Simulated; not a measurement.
## BaH2 (model cell, started as rutile): a soft mode frozen in

Aim: this structure of BaH2 (model cell, started as rutile) is to be tested for unstable modes, and one is followed downhill.

Program: an electronic-structure code. Level of theory: DFT PBEsol, scalar-relativistic, plane waves, PAW. Results are calculated unless marked as measured.

The structure was built from a prototype and need not be the compound's stable phase.

### 1. Set-up

The structure is tetragonal, space group P4_2/mnm (No. 136). Conventional cell: a = 5.768 Å, b = 5.768 Å, c = 4.349 Å, α = 90.00°, β = 90.00°, γ = 90.00°. Nearest to Ba lie 6 H at 2.60 to 2.63 Å. H has 3 Ba at 2.60 to 2.63 Å nearest. Farther neighbours are not listed.

### 2. Response at finite wavevector

The cell comes from relaxations at this level that are not shown. The mesh has a single point along some directions, so zone-edge points there are not solved. Linear response on a 1×1×2 q mesh gives force constants as far as a supercell of that size would.

input.yaml

```yaml
crystal:
  lattice:
    - [5.7680838201, 0.0, 0.0]
    - [0.0, 5.7680838201, 0.0]
    - [0.0, 0.0, 4.3488321063]
  atoms:
    - { symbol: Ba, position: [0.0, 0.0, 0.0] }
    - { symbol: Ba, position: [0.5, 0.5, 0.5] }
    - { symbol: H, position: [0.318651767, 0.318651767, 0.0] }
    - { symbol: H, position: [0.681348233, 0.681348233, 0.0] }
    - { symbol: H, position: [0.818651767, 0.181348233, 0.5] }
    - { symbol: H, position: [0.181348233, 0.818651767, 0.5] }
kpoints:
  mp_grid: { grid: [4, 4, 6] }
hamiltonian:
  xc: pbesol
scf:
  occupations: { method: fixed }
output:
  eigenvalues: true
phonons:
  method: dfpt
  dielectric: true
  rigid_motions: translations
  raman: true
  qmesh: [1, 1, 2]
  temperatures: { t_max: 1000, t_step: 50 }
  qpath:
    path:
      - [[0.0, 0.0, 0.0], [0.0, 0.5, 0.0], [0.5, 0.5, 0.0], [0.0, 0.0, 0.0], [0.0, 0.0, 0.5], [0.0, 0.5, 0.5], [0.5, 0.5, 0.5], [0.0, 0.0, 0.5]]
      - [[0.0, 0.5, 0.0], [0.0, 0.5, 0.5]]
      - [[0.5, 0.5, 0.0], [0.5, 0.5, 0.5]]
    npoints: 10
```

Run with:

```sh
$ dft run input.yaml --threads 8 --pin off --max-ram 14336MiB --backend cpu --events-out ev --progress --plain --runs-dir out
```

Numbers of over 12 decimals in the logs are rounded to 6 here.

Output:

```text
Warning: phonons: the dynamical matrix that this run interpolates holds no multipole term above the dipole-dipole one, and a site of this crystal is no centre of inversion, so its interpolated transverse optical and acoustic branches and sound speeds can stay off near Gamma, and the density of states and the thermodynamics with them. What a run solves at a wave vector of phonons.qpoints, Gamma apart, where the deck admits one, is free of this, and under fd what a larger phonons.supercell samples
Engine: dft, aarch64-unknown-linux-gnu
Pseudopotentials: kind: paw
Pseudopotential: Ba, paw, valence charge 10, recommended cutoff 420 eV (normal), Ba.paw
Pseudopotential: H, paw, valence charge 1, recommended cutoff 420 eV (normal), H.paw
Functional definition: PBEsol
  exchange = pbesol_x
  correlation = pbesol_c
Crystal: 6 atoms, lattice volume = 144.689 Å³
Basis set: ecut = 420 eV, 2835 PW (Γ), exchange–correlation on 80×80×60 points (8 copies of the dense FFT grid, shifted against one another)
Bands: 18, of which v1, the nominal top of the filled ones, is band 12 counted from 1 (11 counted from 0)
Symmetry: 16 space group operations
k-points: 52 of 96 (irreducible under 1 space group operation, time reversal used)
Non-local potential: Ba, projectors of the file, l = 0: 3, l = 1: 2, l = 2: 2, l = 3: 2
Non-local potential: H, projectors of the file, l = 0: 2, l = 1: 1
PAW form: soft (Blöchl's): semilocal exchange-correlation on the pseudo side does not see the compensation charge
PAW frozen core: Ba, regenerated for the run's functional, and the local potential with it (the file was generated under x = pbe(κ = 0.804, μ = 0.219515), c = pbe(β = 0.066725))
PAW one-centre angular grid: Ba, 194 points (default); XC on 64 Gauss nodes
PAW one-centre angular grid: H, 110 points (default); XC on 64 Gauss nodes
Initial density: superposition of atomic densities (neutral atoms: chi_scale 0, normalization atom), corrected by the library's trained network
Initial wavefunctions: pseudopotential atomic-orbital guess
Functional: x = pbesol(κ = 0.804, μ = 0.123457), c = pbesol(β = 0.046)
SCF iter   1: F=—  HF=-11789.781606 eV  |F-HF|=—  |Δ(HF+E_count)|=         —  Δρ=3.68e-3  dr2=1.77e-2  ethr=1.77e-3  ⟨swp⟩=5.0  Hψ=4532  notcnv=0  defer=192
preconditioner: auto → Resta (q_TF=auto, 2.022 Å⁻¹)  ε∞=2.5  [insulator: Δε(μ)=1.592 eV  Ē_g=11.442 eV  n_scr=18 (ndim 8)  ℏωp=13.8 eV  f_vac=0.000  ε∞_Penn≈2.5]
SCF iter   2: F=—  HF=-11789.777428 eV  |F-HF|=—  |Δ(HF+E_count)|=   4.18e-3  Δρ=1.47e-3  dr2=3.17e-3  ethr=7.35e-5  ⟨swp⟩=2.8  Hψ=1874  notcnv=0  defer=208
SCF iter   3: F=—  HF=-11789.777201 eV  |F-HF|=—  |Δ(HF+E_count)|=   2.27e-4  Δρ=2.06e-4  dr2=1.16e-4  ethr=1.32e-5  ⟨swp⟩=2.2  Hψ=1173  notcnv=0  defer=208
SCF iter   4: F=—  HF=-11789.777283 eV  |F-HF|=—  |Δ(HF+E_count)|=   8.25e-5  Δρ=5.16e-5  dr2=4.20e-6  ethr=4.82e-7  ⟨swp⟩=2.4  Hψ=1392  notcnv=0  defer=206
SCF iter   5: F=—  HF=-11789.777287 eV  |F-HF|=—  |Δ(HF+E_count)|=   3.63e-6  Δρ=1.42e-5  dr2=3.57e-7  ethr=1.75e-8  ⟨swp⟩=3.0  Hψ=1494  notcnv=0  defer=125
SCF iter   6: F=—  HF=-11789.777288 eV  |F-HF|=—  |Δ(HF+E_count)|=   9.53e-7  Δρ=2.40e-6  dr2=1.22e-8  ethr=1.49e-9  ⟨swp⟩=2.9  Hψ=1348  notcnv=0  defer=116
SCF iter   7: F=—  HF=-11789.777288 eV  |F-HF|=—  |Δ(HF+E_count)|=   3.03e-8  Δρ=5.55e-7  dr2=3.81e-10  ethr=5.08e-11  ⟨swp⟩=2.7  Hψ=1309  notcnv=0  defer=116
SCF iter   8: F=-11789.777288 eV  HF=-11789.777288 eV  |F-HF|=5.46e-12  |Δ(HF+E_count)|=  7.11e-10  Δρ=7.99e-8  dr2=7.04e-12  ethr=1.00e-12  ⟨swp⟩=13.1  Hψ=7464  notcnv=0
SCF 1 converged in 8 iterations: F = -11789.777288 eV  dr2 = 7.04e-12
  greatest PAW one-centre occupation: 0.956 electrons in one spin orbital (limit 2), on the Ba atom at site 1 (counted from 0), in its partial waves of l = 0
DFPT response loops at Γ: preconditioner auto → Resta (q_TF=auto, 2.022 Å⁻¹)  ε∞=6.0 (no band partly filled); β = 1.00, the filter's whole step (`scf.mixing.beta` (0.50) is not read by the response loops at its default; to damp them type it under 1.00, their step now; it binds the ground state too); Broyden in place of MSR1
── the response to a field inside a basis, on 6×6×8 k-points: an SCF that follows is theirs, and a resumed run solves both again ──
Bands: 13, of which v1, the nominal top of the filled ones, is band 12 counted from 1 (11 counted from 0)
k-points: 24 of 288
Initial density: handed on by an earlier stage of this run
Initial wavefunctions: pseudopotential atomic-orbital guess (no wavefunctions were taken with the density)
Eigensolver: Dense (24 Hₖ)
SCF iter   1: F=—  HF=-11789.775867 eV  |F-HF|=—  |Δ(HF+E_count)|=         —  Δρ=1.47e-4  dr2=7.45e-6  ethr=1.00e-1
preconditioner: auto → Resta (q_TF=auto, 2.022 Å⁻¹)  ε∞=2.9  [insulator: Δε(μ)=1.894 eV  Ē_g=10.034 eV  n_scr=18 (ndim 8)  ℏωp=13.8 eV  f_vac=0.000  ε∞_Penn≈2.9]
SCF iter   2: F=—  HF=-11789.775872 eV  |F-HF|=—  |Δ(HF+E_count)|=   4.81e-6  Δρ=7.43e-5  dr2=1.86e-6  ethr=3.10e-8
SCF iter   3: F=—  HF=-11789.775875 eV  |F-HF|=—  |Δ(HF+E_count)|=   2.25e-6  Δρ=6.51e-6  dr2=4.37e-8  ethr=7.77e-9
SCF iter   4: F=—  HF=-11789.775875 eV  |F-HF|=—  |Δ(HF+E_count)|=   3.79e-8  Δρ=7.32e-7  dr2=1.15e-9  ethr=1.82e-10
SCF iter   5: F=-11789.775875 eV  HF=-11789.775875 eV  |F-HF|=9.09e-11  |Δ(HF+E_count)|=   2.18e-9  Δρ=1.39e-7  dr2=5.62e-11  ethr=4.77e-12
SCF 1 converged in 5 iterations: F = -11789.775875 eV  dr2 = 5.62e-11
DFPT response loops at Γ: preconditioner auto → Resta (q_TF=auto, 2.022 Å⁻¹)  ε∞=5.6 (no band partly filled); β = 1.00, the filter's whole step (`scf.mixing.beta` (0.50) is not read by the response loops at its default; to damp them type it under 1.00, their step now; it binds the ground state too); Broyden in place of MSR1
DFPT response loops at Γ: mixed as the last ones told, above
WARN: field response: ε∞ stands inside a basis, on 6×6×8 points; the force constants stand on the 4×4×6 k-mesh, whose period is 13.55 times the interband length at k = (0.0000, 0.0000, 0.0000), direct gap 1.655 eV, under 14: take them and everything formed from them as unconverged, and compare with a denser kpoints.mp_grid
NSCF: frozen V_eff on 24 k-points
NSCF: frozen V_eff on 80 k-points
DFPT response loops at q = (0, 0, -0.5) (fractional): preconditioner auto → Resta (q_TF=auto, 2.022 Å⁻¹)  ε∞=6.0 (no band partly filled); β = 1.00, the filter's whole step (`scf.mixing.beta` (0.50) is not read by the response loops at its default; to damp them type it under 1.00, their step now; it binds the ground state too); Broyden in place of MSR1
SCF converged after 8 iterations
Free energy (F): -11789.777288 eV
[...]
Γ frequencies (cm⁻¹): -187.34 -187.34 -140.86 0.00 0.00 0.00 60.85 115.21 115.21 518.37 617.61 673.55 762.53 762.53 781.97 781.97 924.62 1028.88
  ε∞ (high-frequency dielectric tensor):
        3.416648     0.000000     0.000000
        0.000000     3.416648     0.000000
        0.000000     0.000000     3.702893
  softest optical mode at Γ: -187.34 cm⁻¹; the repairs (sum rule, projections) moved no ω² at Γ by more than (1.60 cm⁻¹)²
  Born effective charges Z* (e; rows j = field, columns β = displacement):
    site 0:
         2.12463    0.02960    0.00000
         0.02960    2.12463    0.00000
         0.00000    0.00000    2.40475
    site 1:
         2.12463   -0.02960    0.00000
        -0.02960    2.12463    0.00000
         0.00000    0.00000    2.40475
    site 2:
        -1.06231   -0.18336    0.00000
        -0.18336   -1.06231    0.00000
         0.00000    0.00000   -1.20238
    site 3:
        -1.06231   -0.18336    0.00000
        -0.18336   -1.06231    0.00000
         0.00000    0.00000   -1.20238
    site 4:
        -1.06231    0.18336    0.00000
         0.18336   -1.06231    0.00000
         0.00000    0.00000   -1.20238
    site 5:
        -1.06231    0.18336    0.00000
         0.18336   -1.06231    0.00000
         0.00000    0.00000   -1.20238
  Z* charge neutrality: 2.279e-4 e pre-enforcement
  solved inside a basis spanned on kpoints, on 6×6×8 k-points: ε∞ is read to err by 1.1e-2, Z* by 1.1e-2 e (field_mesh: kpoints solves on kpoints); Z* is corrected for what the basis lacks
  Raman tensors (in the event stream and the table raman_tensors.tsv): an entry may err by 5.5e-2 Å², one of the second-order susceptibility by 1.4e-19 pm/V (basis, points and sum rule); their sum over the sites missed zero by 6.661e-16 Å² ahead of its enforcement
  optical modes at Γ without the LO–TO term, one row a degenerate level:
      ω (cm⁻¹)  modes    IR ((D/Å)²/amu)  static Raman (Å⁴/amu)  depolarisation
       -187.34      2            75.3249                 0.0000               —
       -140.86      1             0.0000                 6.4786           0.750
         60.85      1             0.0000                 0.0000               —
        115.21      2             9.2918                 0.0000               —
        518.37      1             0.0000                 0.0000               —
        617.61      1           134.2986                 0.0000               —
        673.55      1             0.0000                 0.0000               —
        762.53      2           131.2055                 0.0000               —
        781.97      2             0.0000               237.2996           0.750
        924.62      1             0.0000               167.7458           0.692
       1028.88      1             0.0000                95.2912           0.750
  optical modes at Γ + LO–TO along q̂ = [1.0000, 0.0000, 0.0000]:
      ω (cm⁻¹)  modes    IR ((D/Å)²/amu)  static Raman (Å⁴/amu)  depolarisation
       -187.34      1            37.6624                 0.0000               —
       -140.86      1             0.0000                 6.4786           0.750
         60.85      1             0.0000                 0.0000               —
         73.08      1             0.5534                 0.0000               —
        115.21      1             4.6459                 0.0000               —
        298.26      1            15.2236                 0.0000               —
        518.37      1             0.0000                 0.0000               —
        617.61      1           134.2986                 0.0000               —
        673.55      1             0.0000                 0.0000               —
        762.53      1            65.6028                 0.0000               —
        781.97      2             0.0000               237.2996           0.750
        924.62      1             0.0000               167.7458           0.692
        964.84      1            92.1341                 0.0000               —
       1028.88      1             0.0000                95.2912           0.750
  optical modes at Γ + LO–TO along q̂ = [0.0000, 1.0000, 0.0000]:
      ω (cm⁻¹)  modes    IR ((D/Å)²/amu)  static Raman (Å⁴/amu)  depolarisation
       -187.34      1            37.6624                 0.0000               —
       -140.86      1             0.0000                 6.4786           0.750
         60.85      1             0.0000                 0.0000               —
         73.08      1             0.5534                 0.0000               —
        115.21      1             4.6459                 0.0000               —
        298.26      1            15.2236                 0.0000               —
        518.37      1             0.0000                 0.0000               —
        617.61      1           134.2986                 0.0000               —
        673.55      1             0.0000                 0.0000               —
        762.53      1            65.6028                 0.0000               —
        781.97      2             0.0000               237.2996           0.750
        924.62      1             0.0000               167.7458           0.692
        964.84      1            92.1341                 0.0000               —
       1028.88      1             0.0000                95.2912           0.750
  optical modes at Γ + LO–TO along q̂ = [0.0000, 0.0000, 1.0000]:
      ω (cm⁻¹)  modes    IR ((D/Å)²/amu)  static Raman (Å⁴/amu)  depolarisation
       -187.34      2            75.3249                 0.0000               —
       -140.86      1             0.0000                 6.4786           0.750
         60.85      1             0.0000                 0.0000               —
        115.21      2             9.2918                 0.0000               —
        518.37      1             0.0000                 0.0000               —
        673.55      1             0.0000                 0.0000               —
        762.53      2           131.2055                 0.0000               —
        781.97      2             0.0000               237.2996           0.750
        924.62      1             0.0000               167.7458           0.692
        957.12      1           134.2986                 0.0000               —
       1028.88      1             0.0000                95.2912           0.750
--- Phonons (arbitrary-q DFPT): 2 irreducible q on the 1×1×2 mesh ---
  q = [0.0000, 0.0000, 0.0000] (star 1, of the zone-centre solve; hermiticity 1.63e-7, symmetrization 6.22e-8): -187.34 -187.34 -140.86 -0.00 -0.00 0.00 60.85 115.21 115.21 518.37 617.61 673.55 762.53 762.53 781.97 781.97 924.62 1028.88
  q = [0.0000, 0.0000, -0.5000] (star 1, 4 solved perturbations in 136 linear systems a pass and spin channel, the states on 40 of 96 k-point pairs; hermiticity 4.53e-8, symmetrization 3.13e-14): -101.51 -101.51 61.73 61.73 112.88 112.88 174.93 174.93 275.92 275.92 689.99 689.99 807.14 807.14 856.56 856.56 957.58 957.58
  sum rule: each row above includes the acoustic sum rule's correction from the zone centre's row sums; it moved no ω² by more than (0.91 cm⁻¹)²
  mesh force constants: q→R imaginary residual 0.00e0; ASR residual 6.312e-5 → 0.000e0 eV/Å²; symmetrization residual 1.554e-15 eV/Å²
  interpolated dispersion: 94 rows × 18 modes
  density of states and harmonic sums: on the 11×11×14 q-mesh, interpolated from the force constants of a 1×1×2 supercell (with the dipole–dipole term)
  largest difference from the sums on the solved wave vectors: F 5.11e-1 eV, S 7.14e-4 and C_V 1.97e-4 eV/K
  zero-point energy: 0.481672 eV/cell   skipped modes (ω ≤ 0): 295, of them read as no rigid motion or as one in doubt: 292 (1.683e0 modes/cell left out, lowest -199.77 cm⁻¹)   left out of the sums: 9.36e-2 of the cell's modes: C_V's classical limit lies that fraction below 3 k_B per atom; for a crystal, a wire or a layer, F and S can be off by more, and a phonons.interpolated_qmesh denser along its periods is the remedy for the sampling
[key lines of the parts left out:]
Fermi energy:    3.038740 eV
```

Run time: 64 s. Hardware: 8 threads of Arm Neoverse V2, shared host; peak memory 2 GiB.

Reading the cycles: dr2 is the Hartree energy of the density residual (eV), the measure of convergence; HF is the Harris–Foulkes estimate of the energy, which meets the free energy F at convergence.

Numbers from this step:

- gap on the k-mesh: 1.655 eV
- volume per atom: 24.11 Å³
- sum-rule residual before enforcement: 6.31e-5 eV/Å²
- miss of the charge sum rule: 2.28e-4 e
- estimated error of the dielectric tensor: 0.01087
- estimated error of the Born charges: 0.01079 e
- point group: 4/mmm
- highest optical mode at the zone centre (no LO-TO term): 1029 cm⁻¹
- lowest optical zone-centre mode: -187.3 cm⁻¹
- mean high-frequency dielectric constant: 3.512
- largest Born charge (third of the trace): 2.218 e
- top of the zone-centre spectrum with the field: 1029 cm⁻¹
- lowest mode on the q mesh (acoustic modes at Γ apart): -187.3 cm⁻¹
- highest frequency at a solved wavevector (no LO-TO term at Γ): 1029 cm⁻¹

Frequencies (cm⁻¹) solved at each irreducible wavevector; negative means imaginary. Frequencies by wavevector, by row:

| q in reciprocal lattice units | star | mode 1 | mode 2 | mode 3 | mode 4 | mode 16 | mode 17 | mode 18 |
| --- | --- | --- | --- | --- | --- | --- | --- | --- |
| 0 0 0 | 1 | -187.3 | -187.3 | -140.9 | 0 | 782 | 924.6 | 1029 |
| 0 0 -0.5 | 1 | -101.5 | -101.5 | 61.7 | 61.7 | 856.6 | 957.6 | 957.6 |

Symmetry leaves 2 wavevectors to solve. The lowest mode among them, the acoustic zeros apart, lies at Γ and is imaginary, 187.3i cm⁻¹, so the energy falls along it.

The log warns of the k mesh: “the force constants stand on the 4×4×6 k-mesh, whose period is 13.55 times the interband length at k = (0.0000, 0.0000, 0.0000), direct gap 1.655 eV, under 14: take them and everything formed from them as unconverged”.

### 3. The mode frozen in, largest atomic shift 0 Å

The mode followed lies at Γ with frequency 140.9i cm⁻¹, one of the unstable modes though not the softest. At small amplitude the distorted cell has space group no. 58 by a symmetry search on the positions. The undistorted cell that holds it gives the zero of energy on the same k mesh.

input.yaml, the sections that differ from step 2:

```yaml
scf:
  occupations: { method: gaussian, width: 0.02 }
output:
  forces: true
  stress: true
  eigenvalues: true
# crystal, kpoints, hamiltonian: as in step 2
# phonons: removed
```

Output:

```text
[...]
Crystal: 6 atoms, lattice volume = 144.689 Å³
Basis set: ecut = 420 eV, 2835 PW (Γ), exchange–correlation on 80×80×60 points (8 copies of the dense FFT grid, shifted against one another)
Bands: 18, of which v1, the nominal top of the filled ones, is band 12 counted from 1 (11 counted from 0)
Symmetry: 16 space group operations
[...]
k-points: 24 of 96
[...]
k-point 0: bands = [... 8 lower, 0.0849, 1.1983, 3.0387, 3.0387, 4.6940, 5.6142, 6.5164, 7.5835, ... 1 higher]
  k-point 1: bands = [... 8 lower, 0.4149, 1.4584, 2.7347, 2.7347, 4.8871, 5.8916, 6.8636, 7.1834, ... 1 higher]
  k-point 2: bands = [... 8 lower, 1.1822, 1.9082, 2.2315, 2.2315, 5.4570, 6.3760, 6.5307, 6.5307, ... 1 higher]
  k-point 23: bands = [... 8 lower, 1.7848, 1.7848, 2.2088, 2.2088, 5.4614, 5.4614, 7.1222, 7.1222, ... 1 higher]
[key lines of the parts left out:]
SCF converged after 6 iterations
Free energy (F): -11789.777288 eV
Fermi energy:    3.866437 eV
P = ⅓ Tr σ = -0.0030 GPa (-0.030 kbar)
```

Wall time 0.69 s (8 threads); peak memory 0.49 GiB; 3.9 s of CPU time.

This step gave:

* pressure: -0.003039 GPa
* energy from the undistorted cell: 0 meV/atom

At this level the gap is 1.66 eV on the k-mesh of the self-consistent run, which can miss the band edges.

(Continued in part 2 of 3.)

[Logs are printed without paths, hosts, clocks, repeated set-up lines and the standing remarks that a program may print on its own settings, such as how far it seeks lower states.]

[Hosts, paths, dates, database ids (printed as entryN), source tags and the programs' standing remarks are cut or masked in the printed files.]
